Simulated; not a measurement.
# GeH6CBr3N and GeH6CI3N: gaps of hybrid perovskites, part 2 of 2

How does the composition move the gap in GeH6CBr3N and GeH6CI3N, and do the levels of theory agree on it?

PBEsol, HSE06 and G0W0, plane waves, PAW. Known limits of the many-body steps: not at the basis limit; no spin-orbit coupling; coarse k mesh.

So far. Step 3 (GeH6CBr3N, CH3NH3GeBr3: G0W0): The gap on the mesh goes from 1.04 eV to 1.95 eV, a correction of +0.91 eV. Between the two edge states, bare exchange in place of the xc potential would open the gap by 4.94 eV, and correlation takes back 4.03 eV. Step 4 (GeH6CBr3N, CH3NH3GeBr3: HSE06): The gap stands +0.63 eV against PBEsol.

The structure was built from a prototype and need not be the compound's stable phase.

**5. GeH6CBr3N, CH3NH3GeBr3: PBEsol+SOC**

Spin-orbit coupling can split or shift the edges; a non-collinear run measures by how much.

This step: DFT, PBEsol with spin-orbit coupling, plane waves, PAW.

The input, input.yaml:

```yaml
crystal:
  lattice:
    - [5.5491456038, 0.3690801251, 0.0019814122]
    - [0.3690801251, 5.6436113835, -0.0495487783]
    - [0.0019814122, -0.0495487783, 5.5496881284]
  atoms:
    - { symbol: C, position: [0.9285284086, 0.9118907512, 1.0034534507] }
    - { symbol: "N", position: [0.0831890171, 0.1048511975, -0.0030436593] }
    - { symbol: H, position: [1.0461709627, 0.7402467279, 1.005384829] }
    - { symbol: H, position: [0.1931807646, 1.0898222514, 0.8435747825] }
    - { symbol: H, position: [0.8127927411, -0.0781405628, 0.8427623118] }
    - { symbol: H, position: [-0.0230126089, 0.2699994338, -0.0052505469] }
    - { symbol: H, position: [0.8160787674, -0.0660614239, 0.1669512405] }
    - { symbol: H, position: [0.195510254, 1.1009130436, 0.1477181839] }
    - { symbol: Ge, position: [0.5126670865, 0.5108398649, 0.4790207983] }
    - { symbol: Br, position: [0.5190946355, 0.474484955, 0.0186309937] }
    - { symbol: Br, position: [0.4386024672, -0.0291984139, 0.4964633399] }
    - { symbol: Br, position: [-0.0332494532, 0.4695164188, 0.5040208673] }
kpoints:
  mp_grid: { grid: [4, 4, 4] }
  band_path:
    path: [[0.0, 0.0, 0.0], [0.5, 0.0, 0.0], [0.5, 0.5, 0.0], [0.5, 0.5, 0.5]]
    npoints: 1
hamiltonian:
  xc: pbesol
scf:
  occupations: { method: fermi_dirac, width: 0.02 }
  n_extra_bands: 16
magnetization:
  noncollinear: true
  spin_orbit: true
output:
  eigenvalues: true
```

Command:

```bash
dft run input.yaml --threads 3 --pin off --max-ram 92160MiB --backend cuda --events-out ev --progress --plain --runs-dir out --devices 1 --max-vram 13GiB  # rebuilt from the run's record
```

Numbers of over 12 decimals in the logs are rounded to 6 here.

What it wrote:

```text
[...]
GPUs: using 1 of 1 available (devices: 1).
[...]
non-collinear run that drives no moment, with spin-orbit: no starting moment large enough to seed its density (crystal.atoms[].spin), no starting occupations that ask for one, no magnetisation constraint and no magnetic field, so the semilocal B_xc is pinned to zero
[...]
GPU FFT provider: cuFFT
GPU libraries: cuBLAS 13.8.2, cuFFT 12.4.0, cuSOLVER 12.3.4
Crystal: 12 atoms, lattice volume = 173.031 Å³
Basis set: ecut = 420 eV, 3387 PW (Γ)
Bands: 66, of which v1, the nominal top of the filled ones, is band 50 counted from 1 (49 counted from 0)
Symmetry: 1 space group operations + 1 with time reversal
[...]
k-points: 36 of 64 (time reversal used)
Projection manifold: j_resolved (fully-relativistic pseudo-atomic orbitals)
[...]
GPU buffer pool allocated for 64000 grid points (all kernels)
[...]
site 7: m = (+0.0000, +0.0000, +0.0000) μB, |m| = 0.0000 μB  (R = 0.43 Å)
  site 8: m = (+0.0000, +0.0000, +0.0000) μB, |m| = 0.0000 μB  (R = 1.04 Å)
  site 9: m = (+0.0000, +0.0000, +0.0000) μB, |m| = 0.0000 μB  (R = 1.06 Å)
  site 10: m = (+0.0000, +0.0000, +0.0000) μB, |m| = 0.0000 μB  (R = 0.99 Å)
  site 11: m = (+0.0000, +0.0000, +0.0000) μB, |m| = 0.0000 μB  (R = 1.04 Å)
Free energy (F): -13188.479798 eV
[...]
Internal energy: -13188.479798 eV  (E = F + TS)
E sigma→0 (E₀):  -13188.479798 eV
Fermi energy:    4.112062 eV
[...]
--- Band table (eV; the first three rows and the last of 36) ---
  k-point 0: bands = [... 46 lower, 1.4246, 1.4246, 1.6548, 1.6548, 6.9132, 6.9132, 7.5570, 7.5570, ... 12 higher]
  k-point 1: bands = [... 46 lower, 1.4063, 1.5489, 1.6475, 1.6751, 7.1099, 7.1773, 7.4315, 7.4683, ... 12 higher]
  k-point 2: bands = [... 46 lower, 1.5427, 1.5427, 2.0468, 2.0468, 5.5458, 5.5458, 7.4183, 7.4183, ... 12 higher]
  k-point 35: bands = [... 46 lower, 1.8662, 1.8662, 3.6161, 3.6161, 4.6080, 4.6080, 4.7952, 4.7952, ... 12 higher]
[key lines of the parts left out:]
SCF converged after 10 iterations
Magnetization: |M| = 0.0000 μB,  M = (+0.0000, +0.0000, +0.0000) μB
```

Elapsed: 11 s, on 1 × NVIDIA H100 80GB HBM3 (shared by 6 runs) with 3 threads of AMD EPYC 7R13 (Zen 3), shared host; peak memory 1 GiB.

This step gave:

```
gap                  : 0.9919 eV
valence top at       : R
conduction bottom at : R
least direct gap     : 0.9919 eV
```

The gap stands −0.04 eV against PBEsol.

**6. GeH6CI3N, CH3NH3GeI3: PBEsol**

This step: DFT, PBEsol, plane waves, PAW.

The input, input.yaml:

```yaml
crystal:
  lattice:
    - [5.8668316077, 0.2883030652, 0.0662740025]
    - [0.2883030652, 5.9385653728, 0.0962838686]
    - [0.0662740025, 0.0962838686, 5.8672506988]
  atoms:
    - { symbol: C, position: [0.9269170889, 0.9146527793, 0.9831184323] }
    - { symbol: "N", position: [0.0781424511, 0.0960660543, 0.0098946862] }
    - { symbol: H, position: [1.0335207602, 0.7540610316, 0.9619979637] }
    - { symbol: H, position: [0.1842379779, 1.1124707428, 0.8664981039] }
    - { symbol: H, position: [0.8220526717, -0.0454106832, 0.8317094623] }
    - { symbol: H, position: [-0.0165304885, 0.2508014888, 0.0333257572] }
    - { symbol: H, position: [0.8162231621, -0.0956235813, 0.1358389744] }
    - { symbol: H, position: [0.1835625679, 1.0652022878, 0.1509816534] }
    - { symbol: Ge, position: [0.518353722, 0.5167532441, 0.5316610556] }
    - { symbol: I, position: [0.5133267614, 0.4709631545, 0.0010423275] }
    - { symbol: I, position: [0.4460134129, -0.0165903174, 0.5018875215] }
    - { symbol: I, position: [-0.0156379097, 0.475868373, 0.4917495274] }
kpoints:
  mp_grid: { grid: [4, 4, 4] }
  band_path:
    path:
      - [[0.0, 0.0, 0.0], [0.5, 0.0, 0.0], [0.5, 0.5, 0.0], [0.0, 0.0, 0.0], [0.5, 0.5, 0.5], [0.5, 0.0, 0.0]]
      - [[0.5, 0.5, 0.0], [0.5, 0.5, 0.5]]
    npoints: 10
hamiltonian:
  xc: pbesol
scf:
  occupations: { method: fermi_dirac, width: 0.02 }
  n_extra_bands: 8
output:
  eigenvalues: true
  write_density: true
  write_potential: true
  elf: true
  volumetric_format: npy
```

What it wrote:

```text
[...]
GPUs: using 1 of 1 available (devices: 1).
[...]
GPU FFT provider: cuFFT
GPU libraries: cuBLAS 13.8.2, cuFFT 12.4.0, cuSOLVER 12.3.4
Crystal: 12 atoms, lattice volume = 203.854 Å³
Basis set: ecut = 420 eV, 3979 PW (Γ)
Bands: 48, of which v1, the nominal top of the filled ones, is band 40 counted from 1 (39 counted from 0)
Symmetry: 1 space group operations
[...]
--- Band table (eV; the first three rows and the last of 36) ---
  k-point 0: bands = [... 36 lower, 3.2251, 3.2541, 3.3670, 3.6069, 7.9448, 8.3945, 8.9018, 9.0317, ... 4 higher]
  k-point 1: bands = [... 36 lower, 2.9923, 3.1105, 3.3855, 3.5666, 8.0843, 8.3670, 8.7039, 9.3382, ... 4 higher]
  k-point 2: bands = [... 36 lower, 3.0447, 3.2006, 3.5083, 3.8447, 6.5018, 8.3800, 9.3970, 9.7203, ... 4 higher]
  k-point 35: bands = [... 36 lower, 3.6753, 3.9062, 3.9334, 4.9340, 5.8139, 5.9053, 6.1510, 8.7074, ... 4 higher]
[key lines of the parts left out:]
SCF converged after 8 iterations
Free energy (F): -27273.347041 eV
Fermi energy:    5.373810 eV
```

Wall time 7.9 s (1 × NVIDIA H100 80GB HBM3 (shared by 6 runs) with 3 threads); peak memory 1.1 GiB.

Numbers from this step:

* gap: 0.8518 eV
* valence top at: R
* conduction bottom at: k = (0.500, 0.500, 0.450)
* least direct gap: 0.8799 eV

The gap is indirect, with the least direct gap 0.03 eV higher.

The electronic bands at the labelled points (eV, zero at the top of the highest nominally filled band):

```tsv
point	band 37	band 38	band 39	band 40	band 41	band 42	band 43	band 44
Γ	-1.71	-1.68	-1.57	-1.33	3.01	3.46	3.97	4.10
halfway	-1.84	-1.71	-1.61	-1.52	3.22	3.61	3.79	4.26
X	-2.07	-1.80	-1.61	-0.97	1.70	3.82	3.94	4.62
halfway	-1.96	-1.77	-1.41	-0.83	1.53	3.05	4.24	4.41
M	-2.10	-1.97	-0.95	-0.53	1.25	1.62	4.49	4.60
halfway	-1.86	-1.74	-1.47	-1.17	2.83	3.26	3.63	4.24
Γ	-1.71	-1.68	-1.57	-1.33	3.01	3.46	3.97	4.10
halfway	-1.86	-1.46	-1.31	-1.18	2.69	2.96	3.31	3.92
R	-1.26	-1.03	-1.00	0.00	0.88	0.97	1.22	3.77
halfway	-1.63	-1.42	-1.37	-0.78	1.39	2.84	3.13	4.26
X	-2.07	-1.80	-1.61	-0.97	1.70	3.82	3.94	4.62
jump to M	-2.10	-1.97	-0.95	-0.53	1.25	1.62	4.49	4.60
halfway	-1.59	-1.41	-0.98	-0.44	1.07	1.43	3.07	4.09
R	-1.26	-1.03	-1.00	0.00	0.88	0.97	1.22	3.77
```

The cell holds 12 atoms: 1 C, 1 N, 6 H, 1 Ge and 3 I. Cell: a = 5.874 Å, b = 5.946 Å, c = 5.868 Å, α = 88.1°, β = 88.7°, γ = 84.4°.

The structure was relaxed with PBEsol-D3(BJ).

**7. GeH6CI3N, CH3NH3GeI3: G0W0**

This step: G0W0 on PBEsol, plane waves, PAW.

Changes to input.yaml since step 6:

```diff
@@ -20,7 +20,2 @@
   mp_grid: { grid: [4, 4, 4] }
-  band_path:
-    path:
-      - [[0.0, 0.0, 0.0], [0.5, 0.0, 0.0], [0.5, 0.5, 0.0], [0.0, 0.0, 0.0], [0.5, 0.5, 0.5], [0.5, 0.0, 0.0]]
-      - [[0.5, 0.5, 0.0], [0.5, 0.5, 0.5]]
-    npoints: 10
 hamiltonian:
@@ -28,9 +23,8 @@
 scf:
-  occupations: { method: fermi_dirac, width: 0.02 }
-  n_extra_bands: 8
-output:
-  eigenvalues: true
-  write_density: true
-  write_potential: true
-  elf: true
-  volumetric_format: npy
+  occupations: { method: fixed }
+gw:
+  n_empty_bands: 850
+  ecut_chi: 150.0
+  qp_bands: [v4, c4]
+  qp_kpoints: band_edges
+  screening: { model: contour_deformation }
```

What it wrote:

```text
GPUs: using 1 of 1 available (devices: 1).
[...]
GPU FFT provider: cuFFT
GPU libraries: cuBLAS 13.8.2, cuFFT 12.4.0, cuSOLVER 12.3.4
Crystal: 12 atoms, lattice volume = 203.854 Å³
Basis set: ecut = 420 eV, 3979 PW (Γ)
Bands: 52, of which v1, the nominal top of the filled ones, is band 40 counted from 1 (39 counted from 0)
Symmetry: 1 space group operations
[...]
k-points: 36 of 64 (time reversal used)
[...]
0    44      9.0317    -4.9561    -3.9431    -9.1182  0.7669     9.2526     9.2507  root
[...]
35    41      5.8138    -9.4237    -3.1882   -12.6766  0.7518     5.8786     5.8785  root
    35    42      5.9053    -8.8427    -3.4645   -12.4694  0.7540     6.0682     6.0675  root
    35    43      6.1510    -8.6351    -3.5302   -12.3289  0.7529     6.3154     6.3146  root
    35    44      8.7074    -5.0980    -3.9324    -9.4353  0.7820     9.1176     9.1122  root
[key lines of the parts left out:]
SCF converged after 8 iterations
Free energy (F): -27273.347041 eV
Fermi energy:    4.933951 eV
```

Elapsed: 6.7 min, on 1 × NVIDIA H100 80GB HBM3 (shared by 6 runs) with 3 threads; peak memory 7.8 GiB; 11 min of CPU time.

Numbers from this step:

- bands summed: 890
- RPA ε∞ on this mesh (eigenvalues): 8.979, 11.63, 13.69
- plane waves in the screening matrix: 835
- G0W0 gap on the mesh: 1.314 eV
- k of the valence top: -0.5, -0.5, -0.5
- k of the conduction bottom: -0.5, -0.5, -0.5
- starting gap on the mesh: 0.8799 eV
- least direct G0W0 gap on the computed points: 1.314 eV

The gap on the mesh goes from 0.88 eV to 1.31 eV, a correction of +0.43 eV. Between the two edge states, bare exchange in place of the xc potential would open the gap by 3.60 eV, and correlation takes back 3.17 eV. The start differs from the 0.85 eV found before because this mesh misses an edge.

**8. GeH6CI3N, CH3NH3GeI3: HSE06**

This step: DFT, HSE06, plane waves, PAW.

Changes to input.yaml since step 7:

```diff
@@ -20,11 +20,16 @@
   mp_grid: { grid: [4, 4, 4] }
+  band_path:
+    path:
+      - [0.0, 0.0, 0.0]
+      - [0.5, 0.0, 0.0]
+      - [0.5, 0.5, 0.0]
+      - [0.5, 0.5, 0.5]
+      - [0.5, 0.5, 0.45]
+    npoints: 1
 hamiltonian:
-  xc: pbesol
+  xc: hse06
 scf:
   occupations: { method: fixed }
-gw:
-  n_empty_bands: 850
-  ecut_chi: 150.0
-  qp_bands: [v4, c4]
-  qp_kpoints: band_edges
-  screening: { model: contour_deformation }
+  n_extra_bands: 8
+output:
+  eigenvalues: true
```

What it wrote:

```text
[...]
GPUs: using 1 of 1 available (devices: 1).
[...]
GPU FFT provider: cuFFT
GPU libraries: cuBLAS 13.8.2, cuFFT 12.4.0, cuSOLVER 12.3.4
Crystal: 12 atoms, lattice volume = 203.854 Å³
Basis set: ecut = 420 eV, 3979 PW (Γ)
Bands: 48, of which v1, the nominal top of the filled ones, is band 40 counted from 1 (39 counted from 0)
Symmetry: 1 space group operations
[...]
k-points: 36 of 64 (time reversal used)
[...]
E sigma→0 (E₀):  -27582.563620 eV
Fermi energy:    4.845953 eV
[...]
--- Band table (eV; the first three rows and the last of 36) ---
  k-point 0: bands = [... 36 lower, 2.6330, 2.6592, 2.7943, 3.0504, 8.4677, 8.9676, 9.4195, 9.5552, ... 4 higher]
  k-point 1: bands = [... 36 lower, 2.3894, 2.5243, 2.8537, 3.0091, 8.5628, 8.8605, 9.3225, 9.9053, ... 4 higher]
  k-point 2: bands = [... 36 lower, 2.4199, 2.5834, 2.9484, 3.4864, 6.8523, 8.8736, 9.9870, 10.3554, ... 4 higher]
  k-point 35: bands = [... 36 lower, 3.1048, 3.3511, 3.3715, 4.8460, 6.0695, 6.2293, 6.4942, 9.2824, ... 4 higher]
[key lines of the parts left out:]
Free energy (F): -27582.563620 eV
```

It took 66 s on 1 × NVIDIA H100 80GB HBM3 (shared by 6 runs) with 3 threads; peak memory 2 GiB; 84 s of CPU time.

This step gave:

```yaml
gap: 1.224 eV
valence_top_at: R
conduction_bottom_at: R
least_direct_gap: 1.224 eV
```

The gap stands +0.37 eV against PBEsol.

**9. GeH6CI3N, CH3NH3GeI3: PBEsol+SOC**

This step: DFT, PBEsol with spin-orbit coupling, plane waves, PAW.

Changes to input.yaml since step 8:

```diff
@@ -29,6 +29,9 @@
 hamiltonian:
-  xc: hse06
+  xc: pbesol
 scf:
-  occupations: { method: fixed }
-  n_extra_bands: 8
+  occupations: { method: fermi_dirac, width: 0.02 }
+  n_extra_bands: 16
+magnetization:
+  noncollinear: true
+  spin_orbit: true
 output:
```

What it wrote:

```text
[...]
GPUs: using 1 of 1 available (devices: 1).
[...]
GPU FFT provider: cuFFT
GPU libraries: cuBLAS 13.8.2, cuFFT 12.4.0, cuSOLVER 12.3.4
Crystal: 12 atoms, lattice volume = 203.854 Å³
Basis set: ecut = 420 eV, 3979 PW (Γ)
Bands: 96, of which v1, the nominal top of the filled ones, is band 80 counted from 1 (79 counted from 0)
[...]
k-point 0: bands = [... 76 lower, 3.5987, 3.5987, 3.8241, 3.8241, 7.9445, 7.9445, 8.3985, 8.3985, ... 12 higher]
  k-point 1: bands = [... 76 lower, 3.4473, 3.5533, 3.7585, 3.7680, 8.0425, 8.1392, 8.3586, 8.3884, ... 12 higher]
  k-point 2: bands = [... 76 lower, 3.6460, 3.6460, 3.9492, 3.9492, 6.5204, 6.5204, 8.3870, 8.3870, ... 12 higher]
  k-point 35: bands = [... 76 lower, 4.1496, 4.1496, 5.0432, 5.0432, 5.8074, 5.8074, 5.9458, 5.9458, ... 12 higher]
[key lines of the parts left out:]
SCF converged after 10 iterations
Magnetization: |M| = 0.0000 μB,  M = (+0.0000, +0.0000, +0.0000) μB
Free energy (F): -27282.360085 eV
Fermi energy:    5.425303 eV
```

It took 17 s on 1 × NVIDIA H100 80GB HBM3 (shared by 6 runs) with 3 threads; peak memory 1.1 GiB; 24 s of CPU time.

This step gave:

```yaml
gap: 0.7102 eV
valence_top_at: R
conduction_bottom_at: k = (0.500, 0.500, 0.450)
least_direct_gap: 0.7567 eV
```

The gap stands −0.14 eV against PBEsol.

**10. The series together**

Gaps in eV; G0W0 is the gap on the mesh, lowered by the amount that the mesh misses the start's edges, a rough step that assumes the same correction there; * marks bindings not settled in the k mesh.

```tsv
member	atoms	space group	PBEsol	HSE06	spin-orbit change	G0W0	exciton binding	GW time
GeH6CBr3N, CH3NH3GeBr3	12	P1	1.04	1.67	−0.04	1.95	-	3.3 min
GeH6CI3N, CH3NH3GeI3	12	P1	0.85	1.22	−0.14	1.29	-	6.7 min
```

**11. What came out**

```
GeH6CBr3N, CH3NH3GeBr3 : PBEsol 1.04, HSE06 1.67, G0W0 1.95 eV
GeH6CI3N, CH3NH3GeI3   : PBEsol 0.85, HSE06 1.22, G0W0 1.29 eV
```

What this shows: G0W0 lies +0.06 to +0.28 eV from HSE06 over the members. The G0W0 correction on the mesh lies between +0.43 and +0.91 eV, so a single rigid shift would not do. The structures are generated and relaxed with symmetry kept; the mixed members are model cells. Bands and cutoff are finite, so the gap is not at the basis limit. The miss can reach some tenths of an eV and take either sign; the mesh is an error of its own. The many-body steps are scalar-relativistic: spin-orbit coupling is not in them. For CH3NH3GeI3: the 4×4×4 mesh is coarse for this cell (its supercell is 23 Å along the shortest edge). The RPA ε∞ on it, from the PBEsol start, is 8.98, 11.63 and 13.69; such meshes misread the long-range screening, most where the gap is narrow.

[Paths, hosts, dates, memory and timing lines, banners, echoed tables and standing remarks are left out of the program output.]

[Logs are printed without paths, hosts, clocks, repeated set-up lines and the standing remarks that a program may print on its own settings, such as how far it seeks lower states.]

[Runs of the session that timed out or met a known fault of the program may be left out.]

[Cells called generated may have been cut or substituted from an entry of the Crystallography Open Database or the Materials Project.]

[Hosts, paths, dates, database ids (printed as entryN), source tags and the programs' standing remarks are cut or masked in the printed files.]
